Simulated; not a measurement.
# What other settings do to the phonons of Sb monolayer, part 2 of 2

Wanted: the effect of changed and faulty phonon settings on Sb monolayer.

DFT PBE, scalar-relativistic, plane waves, PAW.

So far, highest frequency on the path or at a solved wavevector (cm⁻¹): step 3 (the dispersion) 198.

## (5) Test: cold smearing 0.2 eV

The change under test: cold smearing 0.2 eV. Against the base run the input also has a 2×2×1 q mesh, no typed dielectric and Born tensors and a 10×10×1 k mesh.

The program narrowed the width to 0.177 eV.

File input.yaml:

```yaml
crystal:
  lattice:
    - [4.1231052764, 0.0, 0.0]
    - [-2.0615526382, 3.5707139118, 0.0]
    - [0.0, 0.0, 27.08]
  atoms:
    - { symbol: Sb, position: [0.3333333333, 0.6666666667, 0.3994385647] }
    - { symbol: Sb, position: [0.6666666667, 0.3333333333, 0.3391138725] }
  periodic: [true, true, false]
kpoints:
  mp_grid: { grid: [10, 10, 1] }
hamiltonian:
  xc: pbe
scf:
  occupations: { method: cold, width: 0.2 }
output:
  eigenvalues: true
phonons:
  method: dfpt
  qmesh: [2, 2, 1]
  temperatures: { t_max: 1000, t_step: 50 }
  qpath:
    path:
      - [0.0, 0.0, 0.0]
      - [0.5, 0.0, 0.0]
      - [0.33333333, 0.33333333, 0.0]
      - [0.0, 0.0, 0.0]
    npoints: 10
```

On the command line:

```bash
$ dft run input.yaml --threads 8 --pin off --max-ram 14336MiB --backend cpu --events-out ev --progress --plain --runs-dir out
```

Numbers of over 12 decimals in the logs are rounded to 6 here.

The log of the run:

```text
[...]
Crystal: 2 atoms, lattice volume = 398.683 Å³
Basis set: ecut = 420 eV, 7687 PW (Γ), exchange–correlation on 60×60×384 points (8 copies of the dense FFT grid, shifted against one another)
Bands: 19, of which v1, the nominal top of the filled ones, is band 15 counted from 1 (14 counted from 0)
Symmetry: 12 space group operations
k-points: 14 of 100 (irreducible under 6 space group operations, time reversal used)
[...]
SCF iter   1: F=—  HF=-12968.822564 eV  |F-HF|=—  |Δ(HF+E_count)|=         —  Δρ=6.88e-4  dr2=3.17e-3  ethr=1.77e-3  ⟨swp⟩=10.6  Hψ=1918  notcnv=0
[...]
SCF iter  11: F=-12968.822399 eV  HF=-12968.822399 eV  |F-HF|=7.64e-11  |Δ(HF+E_count)|=  7.09e-11  S|Δr|=  7.82e-11  Δρ=1.81e-8  dr2=4.48e-12  ethr=1.00e-12  ⟨swp⟩=6.9  Hψ=1301  notcnv=0
SCF 1 converged in 11 iterations: F = -12968.822399 eV  dr2 = 4.48e-12
[...]
WARN: eigensolver did not converge in 10 slots of this pass, the one above among them; of largest residual over every band (k=10): 1 band(s) unlocked (lowest unlocked band 18, counted from 0; max residual 2.30e-3 eV among the unlocked bands, 2.30e-3 eV over every band); of lowest unlocked band (k=0): band 18
[...]
SCF converged after 11 iterations
Stability not checked: this state was not tested for a lower state beside it, because cold or Methfessel-Paxton smearing, or corrected tetrahedra, fill the levels in a way that the test cannot read (fill_not_monotonic; see scf.lower_state_search)
Free energy (F): -12968.822399 eV
F+E_penalty+E_count: -12968.822399 eV  (lagrangian_ev)
[...]
Internal energy: -12968.822399 eV  (E = F + TS)
E sigma→0 (E₀):  -12968.822399 eV
Entropy (-TS):   0.000000 eV (0.000 meV/atom)
Fermi energy:    -4.092148 eV
Smearing:        width narrowed from 0.2000 eV (input) to 0.1770 eV after iteration 9, whose occupations did not sum to the number of electrons (Fermi level in a gap)
Step filling:    the computed levels leave a gap of 1.2952 eV = 7.3 smearing widths at the electron count; against every level under it full and every level over it empty, smearing changes F+E_penalty+E_count by +1.33e-7 meV and its σ→0 estimate by -3.46e-6 meV
[...]
--- Band table (eV; the first three rows and the last of 14) ---
  k-point 0: bands = [... 11 lower, -11.1345, -5.4170, -4.8461, -4.8461, -3.2617, -2.0518, -2.0518, -0.5317]
  k-point 1: bands = [... 11 lower, -11.1336, -5.7746, -5.3748, -5.0790, -2.7428, -2.0767, -1.8284, -0.3915]
  k-point 2: bands = [... 11 lower, -11.2021, -6.9839, -5.5500, -5.3232, -3.2466, -1.4611 (-1.4610°), -1.3879, -0.1029]
  k-point 13: bands = [... 11 lower, -12.9337, -8.2420, -6.8987, -6.3467, -3.2112, -1.5111, -1.0684, 1.8996]
  ° read free of the cell's end (the report's vacuum.weakly_bound_levels)
[...]
ASR residual: 4.058e-5 → 0.000e0 eV/Å²; symmetrization residual: 7.815e-6 eV/Å²
[...]
ASR residual per site (eV/Å²): 4.06e-5 4.06e-5
  Γ frequencies (cm⁻¹): 0.00 0.00 0.00 158.87 158.87 198.37
--- Phonons (arbitrary-q DFPT): 2 irreducible q on the 2×2×1 mesh ---
[...]
interpolated dispersion: 31 rows × 6 modes
[...]
zero-point energy: 0.036992 eV/cell   skipped modes (ω ≤ 0): 13, of them read as no rigid motion or as one in doubt: 10 (2.593e-1 modes/cell left out, lowest -13.14 cm⁻¹)   left out of the sums: 4.48e-2 of the cell's modes: C_V's classical limit lies that fraction below 3 k_B per atom; for a crystal, a wire or a layer, F and S can be off by more, and a phonons.interpolated_qmesh denser along its periods is the remedy for the sampling
```

Wall time 41 s (8 threads of Arm Neoverse V1, shared host); peak memory 1.4 GiB; 5.1 min of CPU time.

Numbers from this step:

| Property | Result |
| --- | --- |
| gap on the k-mesh | 1.295 eV |
| sum-rule residual before enforcement | 4.06e-5 eV/Å² |
| lowest frequency on the path | -13.08 cm⁻¹ |
| lowest optical zone-centre mode | 158.9 cm⁻¹ |
| lowest mode on the q mesh (acoustic modes at Γ apart) | 36.85 cm⁻¹ |

Frequencies (cm⁻¹) solved at each irreducible wavevector; negative means imaginary. Frequencies by wavevector, by row:

```tsv
q in reciprocal lattice units	star	mode 1	mode 2	mode 3	mode 4	mode 5	mode 6
0 0 0	1	0	0	0	158.9	158.9	198.4
0 -0.5 0	3	36.9	41.5	55.6	151	156.3	177
```

Patterns of degenerate modes are one choice out of their space. Modes at Γ:

```tsv
mode	frequency (cm⁻¹)	symmetry
1	0.0	acoustic
2	0.0	acoustic
3	0.0	acoustic
4	158.9	Eg
5	158.9	Eg
6	198.4	A1g
```

With cold smearing 0.2 eV the modes at Γ move by up to 0.1 cm⁻¹.

## (6) Test: SCF threshold 1e-07 eV

The change under test: SCF threshold 1e-07 eV. Left out, the threshold of a response run is 1e-10 eV or tighter, since second derivatives need a tighter ground state than energies do; the typed value is looser. Against the base run the input also has a 2×2×1 q mesh, its own field response in place of the typed tensors and a 10×10×1 k mesh.

Edit input.yaml of step 5 so:

```diff
@@ -14,3 +14,4 @@
 scf:
-  occupations: { method: cold, width: 0.2 }
+  occupations: { method: fixed }
+  convergence: { dr2_threshold: 1.0e-07 }
 output:
@@ -19,2 +20,3 @@
   method: dfpt
+  dielectric: true
   qmesh: [2, 2, 1]
@@ -28 +30,2 @@
     npoints: 10
+  isolated: true
```

The log of the run:

```text
[...]
Crystal: 2 atoms, lattice volume = 398.683 Å³
Basis set: ecut = 420 eV, 7687 PW (Γ), exchange–correlation on 60×60×384 points (8 copies of the dense FFT grid, shifted against one another)
Bands: 19, of which v1, the nominal top of the filled ones, is band 15 counted from 1 (14 counted from 0)
Symmetry: 12 space group operations
k-points: 31 of 100 (irreducible under 2 space group operations, time reversal used)
[...]
SCF iter   1: F=—  HF=-12968.821753 eV  |F-HF|=—  |Δ(HF+E_count)|=         —  Δρ=6.51e-4  dr2=3.39e-3  ethr=1.77e-3  ⟨swp⟩=7.2  Hψ=3124  notcnv=0  defer=55
[...]
SCF iter   6: F=-12968.822399 eV  HF=-12968.822399 eV  |F-HF|=3.08e-8  |Δ(HF+E_count)|=   2.88e-7  Δρ=1.25e-6  dr2=9.79e-9  ethr=3.33e-10  ⟨swp⟩=29.5  Hψ=7702  notcnv=0
SCF 1 converged in 6 iterations: F = -12968.822399 eV  dr2 = 9.79e-9
[...]
Bands: 16, of which v1, the nominal top of the filled ones, is band 15 counted from 1 (14 counted from 0)
k-points: 56 of 196 (irreducible under 2 space group operations, time reversal used)
[...]
Eigensolver: Dense (56 Hₖ)
SCF iter   1: F=—  HF=-12968.821147 eV  |F-HF|=—  |Δ(HF+E_count)|=         —  Δρ=3.08e-5  dr2=2.24e-6  ethr=1.00e-1
[...]
SCF iter   3: F=-12968.821149 eV  HF=-12968.821149 eV  |F-HF|=3.06e-9  |Δ(HF+E_count)|=   5.71e-7  Δρ=1.74e-6  dr2=1.38e-8  ethr=1.96e-9
SCF 1 converged in 3 iterations: F = -12968.821149 eV  dr2 = 1.38e-8
[...]
SCF converged after 6 iterations
Free energy (F): -12968.822399 eV
[...]
Internal energy: -12968.822399 eV  (E = F + TS)
E sigma→0 (E₀):  -12968.822399 eV
Fermi energy:    -4.845952 eV
[...]
--- Band table (eV; the first three rows and the last of 31) ---
  k-point 0: bands = [... 11 lower, -11.1343, -5.4169, -4.8460, -4.8460, -3.2615, -2.0516, -2.0516, -0.5299]
  k-point 1: bands = [... 11 lower, -11.1335, -5.7744, -5.3747, -5.0788, -2.7426, -2.0766, -1.8283, -0.3896]
  k-point 2: bands = [... 11 lower, -11.2020, -6.9837, -5.5498, -5.3230, -3.2464, -1.4609 (-1.4609°), -1.3877, -0.1013]
  k-point 30: bands = [... 11 lower, -12.3596, -7.8385, -7.2368, -5.9367, -2.7771, -2.0440, -1.1477, 1.0567]
  ° read free of the cell's end (the report's vacuum.weakly_bound_levels)
[...]
ASR residual: 1.365e-3 → 0.000e0 eV/Å²; symmetrization residual: 1.269e-7 eV/Å²
[...]
ASR residual per site (eV/Å²): 1.36e-3 1.36e-3
  Γ frequencies (cm⁻¹): 0.00 0.00 0.00 158.87 158.87 198.37
  ε∞ (high-frequency dielectric tensor):
        3.583075    -0.000000     0.000000
       -0.000000     3.583075    -0.000000
        0.000000    -0.000000     1.167027
[...]
5.566418    -0.000000     0.000000
       -0.000000     5.566418    -0.000000
        0.000000    -0.000000     0.359937
[...]
Born effective charges Z* (e; rows j = field, columns β = displacement):
    site 0:
         0.00000   -0.00000    0.00000
         0.00000    0.00000   -0.00000
        -0.00000   -0.00000    0.00000
    site 1:
         0.00000    0.00000    0.00000
         0.00000    0.00000    0.00000
         0.00000    0.00000    0.00000
  Z* charge neutrality: 7.042e-3 e pre-enforcement
  solved inside a basis spanned on kpoints, on 14×14×1 k-points, its susceptibility summed on 18×18×1: ε∞ is read to err by 1.5e-2, Z* by 2.0e-2 e (field_mesh: kpoints solves on kpoints)
  optical modes at Γ without the LO–TO term, one row a degenerate level:
      ω (cm⁻¹)  modes    IR ((D/Å)²/amu)
        158.87      2             0.0000
        198.37      1             0.0000
--- Phonons (arbitrary-q DFPT): 2 irreducible q on the 2×2×1 mesh ---
[...]
interpolated dispersion: 31 rows × 6 modes
[...]
```

Wall time 66 s (8 threads); peak memory 1.5 GiB.

Numbers from this step:

```yaml
sum_rule_residual_before_enforcement: 0.001365 eV/Å²
miss_of_the_charge_sum_rule: 0.007042 e
estimated_error_of_the_dielectric_tensor: 0.01489
estimated_error_of_the_born_charges: 0.02028 e
```

Frequencies (cm⁻¹) solved at each irreducible wavevector; negative means imaginary. Frequencies by wavevector, by row:

```tsv
q in reciprocal lattice units	star	mode 1	mode 2	mode 3	mode 4	mode 5	mode 6
0 0 0	1	0	0	0	158.9	158.9	198.4
0 -0.5 0	3	36.9	41.5	55.6	151	156.3	177
```

Patterns of degenerate modes are one choice out of their space. Modes at Γ:

```tsv
mode	frequency (cm⁻¹)	symmetry
1	0.0	acoustic
2	0.0	acoustic
3	0.0	acoustic
4	158.9	Eg
5	158.9	Eg
6	198.4	A1g
```

With SCF threshold 1e-07 eV the modes at Γ move by up to 0.1 cm⁻¹.

## (7) What came out

```
highest optical mode at the zone centre (no LO-TO term), base                   : 198 cm⁻¹
lowest optical zone-centre mode, base                                           : 159 cm⁻¹
highest optical mode at the zone centre (no LO-TO term), cold smearing 0.2 eV   : 198 cm⁻¹
lowest optical zone-centre mode, cold smearing 0.2 eV                           : 159 cm⁻¹
highest optical mode at the zone centre (no LO-TO term), SCF threshold 1e-07 eV : 198 cm⁻¹
lowest optical zone-centre mode, SCF threshold 1e-07 eV                         : 159 cm⁻¹
```

What this shows: With a key typed from memory the run was refused at the start: a misspelt key. With cold smearing 0.2 eV the modes at Γ move by up to 0.1 cm⁻¹. With SCF threshold 1e-07 eV the modes at Γ move by up to 0.1 cm⁻¹. In a sheet or slab the interpolated bending branch near Γ is rough, since the rotational sum rule isn't imposed. Dielectric tensors refer to the cell with its vacuum. Spin-orbit coupling is left out, which can matter for the heavy elements here. The starting cell was built on a prototype and not taken from a measurement. These are harmonic frequencies at zero temperature: anharmonic shifts, linewidths and thermal expansion are left out.

[Logs are printed without paths, hosts, clocks, repeated set-up lines and the standing remarks that a program may print on its own settings, such as how far it seeks lower states.]

[Hosts, paths, dates, database ids (printed as entryN), source tags and the programs' standing remarks are cut or masked in the printed files.]
